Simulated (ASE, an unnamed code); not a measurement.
# h-BN/1T-TaS2 heterobilayer (59 atoms): cost and accuracy of settings, part 2 of 3

Aim: see how far forces and energy of h-BN/1T-TaS2 heterobilayer (59 atoms) move when the settings change, and what each change costs. A setting counts as converged where the r.m.s. difference of forces stays under 1 % of the r.m.s. force.

unnamed code; Kohn-Sham DFT, PBE+D4, PAW (set soft_2), plane waves.

The cell: 16 B, 16 N, 9 Ta and 18 S. Beside vacuum, support functions can miss their usual error bounds without a warning. The levels lack spin–orbit coupling.

So far. Step 5 (Cutoff 350 eV): Forces differ from the reference by 3.1 meV/Å r.m.s., 0.98 % of their size, within a tolerance of 1 %; the energy by +19 meV/atom.

**6. Functional revPBE+D4**

This functional strengthens the gradient correction of exchange, which tends to weaken binding against PBE. Besides, the parameters of the dispersion term change with the functional.

This step: Kohn-Sham DFT, revPBE+D4, PAW (set soft_2), plane waves (unnamed code).

File input.yaml:

```yaml
crystal:
  lattice:
    - [10.048, 0.0, 0.0]
    - [-5.024, 8.70182, 0.0]
    - [0.0, 0.0, 18.37]
  atoms:
    [... the 59 atom lines of step 2 ...]
kpoints:
  mp_grid: { grid: [2, 2, 1] }
hamiltonian:
  xc: revpbe
  dispersion: d4
scf:
  occupations: { method: fermi_dirac, width: 0.025 }
output:
  forces: true
  populations: intrinsic
  dos:
    method: { smearing: { sigma: 0.08 } }
    de: 0.1
    projected:
      site_lists:
        B: [B]
        "N": ["N"]
        S: [S]
        Ta: [Ta]
        layer_1: [0, 1, 2, 3, 4, 5, 6, 7, 8, 9, 10, 11, 12, 13, 14, 15, 16, 17, 18, 19, 20, 21, 22, 23, 24, 25, 26, 27, 28, 29, 30, 31]
        layer_2: [32, 33, 34, 35, 36, 37, 38, 39, 40, 41, 42, 43, 44, 45, 46, 47, 48, 49, 50, 51, 52, 53, 54, 55, 56, 57, 58]
  eigenvalues: true
```

Command:

```sh
$ dft run input.yaml --threads 4 --pin off --max-ram 8192MiB --backend cpu --events-out ev --progress --plain --runs-dir out
```

Numbers of over 12 decimals in the logs are rounded to 6 here.

The log of the run:

```text
[...]
Crystal: 59 atoms, lattice volume = 1606.197 Å³
Basis set: ecut = 420 eV, 31333 PW (Γ), exchange–correlation on 144×144×250 points (8 copies of the dense FFT grid, shifted against one another)
Bands: 236, of which v1, the nominal top of the filled ones, is band 177 counted from 1 (176 counted from 0)
Symmetry: 1 space group operations
[...]
k-points: 4
[...]
SCF iter   1: F=—  HF=-114511.467347 eV  |F-HF|=—  |Δ(HF+E_count)|=         —  Δρ=3.41e-3  dr2=9.93e-1  ethr=1.77e-3  ⟨swp⟩=8.5  Hψ=4851  notcnv=0  defer=47
[...]
SCF iter  14: F=—  HF=-114511.371662 eV  |F-HF|=—  |Δ(HF+E_count)|=   9.52e-9  Δρ=1.50e-6  dr2=1.24e-7  ethr=2.83e-11  ⟨swp⟩=21.0  Hψ=5766  notcnv=0
SCF iter  15: F=-114511.371662 eV  HF=-114511.371662 eV  |F-HF|=6.61e-9  |Δ(HF+E_count)|=   2.06e-8  Δρ=7.97e-7  dr2=3.97e-8  ethr=2.83e-11  ⟨swp⟩=6.2  Hψ=2974  notcnv=0
SCF 1 converged in 15 iterations: F = -114511.371662 eV  dr2 = 3.97e-8
[...]
SCF converged after 15 iterations
[...]
Free energy (F): -114511.371662 eV
[...]
Internal energy: -114511.287199 eV  (E = F + TS)
E sigma→0 (E₀):  -114511.329431 eV
Entropy (-TS):   -0.084463 eV (-1.432 meV/atom)
Fermi energy:    2.231842 eV
[...]
Σ components = -114511.371662   (vs F -114511.371662, Δ=0.00e0)
--- Forces (eV/Å), atoms counted from 1 ---
  atom   1  B     -0.32657032    -0.02340677     0.24899814
  atom   2  N      0.02736975    -0.67747378    -0.30938519
  atom   3  B      0.91806406     0.13901593     0.17366823
  atom   4  N      0.38727514     0.41305046    -0.07355248
[...]
atom  59  S     -0.14043797    -0.04115433     0.03991581
  max |Σ_I F_I| component: 1.17e-4 eV/Å
--- Band table (eV) ---
[...]
--- intrinsic populations: 59 sites ---
  site symbol       q [e]
     0      B      2.6148
     1      N      5.3971
     2      B      2.6087
[...]
58      S      6.2624
  spilling = 0.000000 (of n_electrons = 353.000000)
```

Run time: 64 s. Hardware: 4 threads of Arm Neoverse V2, shared host; peak memory 6.6 GiB.

Forces differ from the reference by 20 meV/Å r.m.s., 6.5 % of their size.

**7. Support functions medium**

With localised support functions most steps grow linearly with size, though the diagonalisation grows faster unless the density matrix is cut; this run measures error and cost at this size.

This step: Kohn-Sham DFT, PBE+D4, PAW (set soft_2), localised support functions (medium) (unnamed code).

input.yaml, the sections that differ from step 6:

```yaml
hamiltonian:
  xc: pbe
  dispersion: d4
scf:
  occupations: { method: fermi_dirac, width: 0.025 }
  eigensolver: { kind: { support_functions: { accuracy: medium } } }
  mixing: { beta: 0.4 }
  max_iter: 150
output:
  forces: true
# crystal, kpoints: as in step 6
```

The log of the run:

```text
Warning: scf.eigensolver.kind.support_functions: disabling space-group detection — the functions' gradient is summed over unrotated k-points, so no spatial operation reduces the k-mesh or symmetrises the density; time reversal is kept, so that k and −k are solved as one point where they differ and the mesh holds both, and exact exchange and, on two spinor components, a DFT+U term hold to it where the run has them: [...]
settings of this run that can trade accuracy for cost: scf.eigensolver.kind.support_functions [...]
[...]
Crystal: 59 atoms, lattice volume = 1606.197 Å³
Basis set: ecut = 420 eV, 31333 PW (Γ), exchange–correlation on 144×144×250 points (8 copies of the dense FFT grid, shifted against one another)
Bands: 212, of which v1, the nominal top of the filled ones, is band 177 counted from 1 (176 counted from 0)
Symmetry: 1 space group operations
k-points: 4
[...]
SCF iter   1: F=—  HF=-114343.212441 eV  |F-HF|=—  |Δ(HF+E_count)|=         —  Δρ=5.97e-2  dr2=6.42e1  ethr=1.00e-1
[...]
SCF iter  14: F=—  HF=-114344.750060 eV  |F-HF|=—  |Δ(HF+E_count)|=   8.28e-4  Δρ=1.14e-5  dr2=4.00e-6  ethr=4.32e-9  κ⁻¹=8.8e-6(r=7)
SCF iter  15: F=-114344.750758 eV  HF=-114344.750758 eV  |F-HF|=1.40e-7  |Δ(HF+E_count)|=   6.97e-4  Δρ=5.39e-6  dr2=1.12e-6  ethr=1.13e-9
SCF 1 converged in 15 iterations: F = -114344.763570 eV  dr2 = 1.12e-6
[...]
SCF converged after 15 iterations
Stability not checked: this state was not tested for a lower state beside it, because the mixer in use, unlike msr1, does not test its closes by its own steps (another_mixer; see scf.mixing.algorithm and scf.lower_state_search)
Free energy (F): -114344.763570 eV
[...]
Internal energy: -114344.680037 eV  (E = F + TS)
E sigma→0 (E₀):  -114344.721804 eV
Entropy (-TS):   -0.083533 eV (-1.416 meV/atom)
Fermi energy:    2.141395 eV
[...]
Σ components = -114344.763570   (vs F -114344.763570, Δ=0.00e0)
--- Forces (eV/Å), atoms counted from 1 ---
  atom   1  B     -0.31956848    -0.02419715     0.23132305
  atom   2  N      0.02516946    -0.66933946    -0.34278818
  atom   3  B      0.90577723     0.13687174     0.15951641
  atom   4  N      0.38361146     0.40716237    -0.10217193
[...]
atom  59  S     -0.13732034    -0.04015485     0.03569087
  max |Σ_I F_I| component: 9.40e-3 eV/Å
--- Band table (eV) ---
[...]
guard bands above this table: 30 of the run's 212 bands (output.publish_guard_bands: true publishes all)
[...]
```

Wall time 92 s (4 threads); peak memory 3 GiB.

The program notes that the band table was not solved further than the SCF left it and it switched symmetry off.

Keys that differ from the reference: support_functions.accuracy = "medium", scf.max_iter = 150 and scf.mixing.beta = 0.4.

Forces differ from the reference by 0.54 meV/Å r.m.s., 0.17 % of their size, well within a tolerance of 1 %; the energy by -2.2 meV/atom.

**8. Dispersion D3(BJ)+ATM**

One dispersion term is swapped for another; the reference holds D4. Such a term doesn't depend on the density, so the levels stay.

This step: Kohn-Sham DFT, PBE+D3(BJ) with three-body term, PAW (set soft_2), plane waves (unnamed code).

input.yaml, the sections that differ from step 7:

```yaml
hamiltonian:
  xc: pbe
  dispersion: d3bjatm
scf:
  occupations: { method: fermi_dirac, width: 0.025 }
output:
  forces: true
  populations: true
  dos:
    method: { smearing: { sigma: 0.1 } }
    de: 0.1
    projected:
      site_lists:
        B: [B]
        "N": ["N"]
        S: [S]
        Ta: [Ta]
        layer_1: [0, 1, 2, 3, 4, 5, 6, 7, 8, 9, 10, 11, 12, 13, 14, 15, 16, 17, 18, 19, 20, 21, 22, 23, 24, 25, 26, 27, 28, 29, 30, 31]
        layer_2: [32, 33, 34, 35, 36, 37, 38, 39, 40, 41, 42, 43, 44, 45, 46, 47, 48, 49, 50, 51, 52, 53, 54, 55, 56, 57, 58]
  eigenvalues: true
# crystal, kpoints: as in step 7
```

The log of the run:

```text
[...]
Crystal: 59 atoms, lattice volume = 1606.197 Å³
Basis set: ecut = 420 eV, 31333 PW (Γ), exchange–correlation on 144×144×250 points (8 copies of the dense FFT grid, shifted against one another)
Bands: 236, of which v1, the nominal top of the filled ones, is band 177 counted from 1 (176 counted from 0)
Symmetry: 1 space group operations
[...]
k-points: 4
[...]
SCF iter   1: F=—  HF=-114345.228734 eV  |F-HF|=—  |Δ(HF+E_count)|=         —  Δρ=3.45e-3  dr2=9.90e-1  ethr=1.77e-3  ⟨swp⟩=8.8  Hψ=4893  notcnv=0  defer=50
[...]
SCF iter  14: F=—  HF=-114345.115121 eV  |F-HF|=—  |Δ(HF+E_count)|=   7.42e-9  Δρ=1.34e-6  dr2=1.29e-7  ethr=1.00e-10  ⟨swp⟩=2.0  Hψ=1143  notcnv=0  defer=184
SCF iter  15: F=-114345.115121 eV  HF=-114345.115121 eV  |F-HF|=3.41e-9  |Δ(HF+E_count)|=   3.86e-8  Δρ=8.27e-7  dr2=4.03e-8  ethr=2.83e-11  ⟨swp⟩=19.8  Hψ=5467  notcnv=0
SCF 1 converged in 15 iterations: F = -114345.115121 eV  dr2 = 4.03e-8
[...]
SCF converged after 15 iterations
[...]
Free energy (F): -114345.115121 eV
[...]
Internal energy: -114345.031461 eV  (E = F + TS)
E sigma→0 (E₀):  -114345.073291 eV
Entropy (-TS):   -0.083660 eV (-1.418 meV/atom)
Fermi energy:    2.141725 eV
[...]
Σ components = -114345.115121   (vs F -114345.115121, Δ=0.00e0)
--- Forces (eV/Å), atoms counted from 1 ---
  atom   1  B     -0.31674881    -0.02428426     0.23394804
  atom   2  N      0.02453364    -0.67017140    -0.34776118
  atom   3  B      0.89940322     0.13569297     0.16265531
  atom   4  N      0.38337748     0.40792936    -0.10804027
[...]
atom  59  S     -0.13735404    -0.04004224     0.04239006
  max |Σ_I F_I| component: 1.77e-4 eV/Å
--- Band table (eV) ---
[...]
--- Löwdin populations: 59 sites ---
  site symbol       q [e]
     0      B      2.5975
     1      N      5.3461
     2      B      2.5916
[...]
58      S      6.1927
  spilling = 0.008124 (of n_electrons = 353.000000)
```

Elapsed: 62 s, on 4 threads; peak memory 6.6 GiB; 4 min of CPU time.

Forces differ from the reference by 4.9 meV/Å r.m.s., 1.5 % of their size.

**9. Cost against change**

Each row is set against the plane-wave reference (Kohn-Sham DFT, PBE+D4, PAW (set soft_2), plane waves; r.m.s. force component 0.315 eV/Å). Energies are set beside the reference only for runs with its functional, potentials and electron count. Times are for 4 threads of Arm Neoverse V2, shared host. The reference's time includes Bader charges, the DOS and grids, which some other runs skip.

```
                     run  Δ force, r.m.s. (meV/Å)  share of r.m.s. force (%)  Δ energy (meV/atom)  cycles     time  host memory (GiB)
               reference                        -                          -                    -      15  3.7 min                6.6
           Γ point alone                      144                       45.7                 11.6      17     15 s                1.6
           cutoff 600 eV                    0.161                     0.0511                -1.92      15  1.9 min                5.6
           cutoff 350 eV                     3.09                      0.982                 18.5      15     50 s                5.3
    functional revPBE+D4                     20.4                       6.48                    -      15     64 s                6.6
support functions medium                    0.536                      0.170                -2.22      15     92 s                3.0
   dispersion D3(BJ)+ATM                     4.88                       1.55                    -      15     62 s                6.6
```

**10. What the reference run shows**

The comparisons rest on this run, so its electronic structure is set out here.

Length of the force by element:

```
element  coordination  atoms  mean length of the force (eV/Å)  spread   least   most
      B           all     16                            0.679   0.265   0.285   1.43
      N           all     16                            0.655   0.256   0.233   1.14
      S           all     18                            0.177   0.075  0.0239  0.315
     Ta           all      9                            0.188   0.132  0.0435  0.474
```

Löwdin charges by element (they lack the spilled electrons, 0.049 e an atom on average):

| element | coordination | atoms | mean charge (e) | spread | least | most |
| --- | --- | --- | --- | --- | --- | --- |
| B | all | 16 | 0.408 | 0.0027 | 0.403 | 0.412 |
| N | all | 16 | -0.346 | 8.0e-4 | -0.347 | -0.345 |
| S | all | 18 | -0.189 | 0.0075 | -0.210 | -0.177 |
| Ta | all | 9 | 0.587 | 0.0046 | 0.579 | 0.592 |

By region:

```csv
region,atoms,mean length of the force (eV/Å)
layer 1,32,0.667
layer 2,27,0.18
```

Bader charges by element:

```
element  coordination  atoms  mean Bader charge (e)  spread   least    most
      B           all     16                   2.22  0.0028    2.21    2.22
      N           all     16                  -2.21  0.0077   -2.23   -2.20
      S           all     18                 -0.922  0.0035  -0.927  -0.915
     Ta           all      9                   1.84   0.004    1.83    1.84
```

Density of states as counts of states in windows of 1 eV (from the Fermi level), total and the larger projections:

```csv
from (eV),to (eV),total,layer 2,layer 1,S p,Ta d,N p,B p
-14,-13,24.7,24.6,0.1,0.5,3.2,0.0,0.1
-13,-12,7.5,7.5,0.0,0.1,0.6,0.0,0.0
-12,-11,0.0,0.0,0.0,0.0,0.0,0.0,0.0
-11,-10,0.9,0.0,0.9,0.0,0.0,0.6,0.1
-10,-9,9.8,0.0,9.7,0.0,0.0,6.4,1.5
-9,-8,5.9,0.0,5.8,0.0,0.0,3.8,1.0
-8,-7,11.2,0.4,10.7,0.2,0.1,7.0,1.8
-7,-6,19.8,9.8,9.8,5.8,2.5,6.2,2.6
-6,-5,39.6,21.0,18.1,14.2,4.9,11.8,5.4
-5,-4,35.8,24.2,11.2,15.9,7.1,7.5,3.6
-4,-3,41.0,27.7,12.8,19.0,7.4,9.2,3.4
-3,-2,31.0,18.8,11.9,16.9,1.3,9.6,2.2
-2,-1,10.9,6.4,4.3,3.6,2.6,4.0,0.3
-1,0,8.1,7.8,0.0,2.5,5.0,0.0,0.0
0,1,12.5,12.1,0.1,4.0,8.0,0.0,0.0
1,2,16.7,16.1,0.1,4.1,11.8,0.0,0.0
2,3,14.3,14.0,0.0,1.6,11.7,0.0,0.0
3,4,24.1,14.6,7.1,5.5,8.5,0.7,6.2
4,5,27.0,12.4,7.6,4.4,6.4,1.3,5.8
```

Between -26 and -14 eV lie 36 more states.

The stored curve holds about 282 of the 353 electrons; the rest, give or take the few that broadening carries across the Fermi level, lie in deeper levels below its range.

The levels nearest the highest filled one (over half full), pooled over k-points and spins:

```
level less the highest filled one (eV)  occupation
                                -0.232           2
                                -0.228           2
                                -0.223           2
                                -0.221           2
                                -0.218           2
                                     0        1.02
                                 0.008       0.858
                                0.0243       0.563
                                0.0263        0.53
                                0.0313       0.456
                                0.0314       0.455
                                0.0338       0.422
```

Planar average of the electrostatic potential energy along the normal, with the Fermi level as zero, after a running mean with a triangular window 4 Å wide at its base:

```csv
height (Å),potential energy (eV)
0.0,4.77
0.6,4.76
1.0,4.75
1.6,4.73
2.1,4.72
2.6,4.69
3.1,4.62
3.7,4.14
4.1,2.69
4.7,-0.86
5.1,-3.85
5.7,-7.11
6.3,-6.96
6.8,-4.67
7.3,-1.53
7.8,-0.05
8.4,-0.53
8.8,-2.70
9.4,-6.20
9.8,-8.40
10.4,-10.44
10.9,-10.93
11.5,-9.74
11.9,-7.97
12.5,-4.78
13.1,-1.17
13.5,1.08
14.1,3.25
14.5,4.23
15.1,4.74
15.6,4.81
16.2,4.82
16.6,4.81
17.2,4.80
17.6,4.79
18.2,4.77
```

Electrostatic potential energy in the ca plane at fractional y = 0.075, with atoms of N and S within 0.2 Å of it. With pseudopotentials it is smooth inside the atoms' cores, unlike the true potential.

Ten even steps from '0' (-33 eV) to '9' (7 eV), each cell a mean:
```
99999999999996258999999875567678999999999999
99999999999981007999999876567778999999999999
99999999999982017999976777778889999999999999
99999999999997469999720268889999999999999999
99999999999998779999501048899999999999999999
99999999999998789999600058899999999999999999
99999999999996358999842478888999999999999999
99999999999982007999988876678889999999999999
99999999999982017999999875467778999999999999
99999999999997469999999875567778999999999999
99999999999998779999976777778889999999999999
99999999999998779999720268889999999999999999
99999999999996248999501048899999999999999999
99999999999982007999600058899999999999999999
99999999999982017999842478889999999999999999
99999999999997569999988876678889999999999999
99999999999998789999999875467778999999999999
99999999999998789999999875567778999999999999
99999999999996348999976777778889999999999999
99999999999982007999720268889999999999999999
99999999999993017999501048999999999999999999
99999999999997469999600058899999999999999999
99999999999998789999842478888999999999999999
99999999999998789999988876678889999999999999
```
Columns run along c (18.4 Å; values clipped at the 3rd and 97th percentile), rows up along a (10.0 Å). Atoms in or near the plane, at fractional coordinates: N at (0.33, 0.17), N at (0.33, 0.42), N at (0.33, 0.67), N at (0.33, 0.92), S at (0.51, 0.79), S at (0.51, 0.13), S at (0.51, 0.46).

[end of part 2 of 3]

[Logs are printed without paths, hosts, clocks, repeated set-up lines and the standing remarks that a program may print on its own settings, such as how far it seeks lower states.]

[Hosts, paths, dates, database ids (printed as entryN), source tags and the programs' standing remarks are cut or masked in the printed files.]
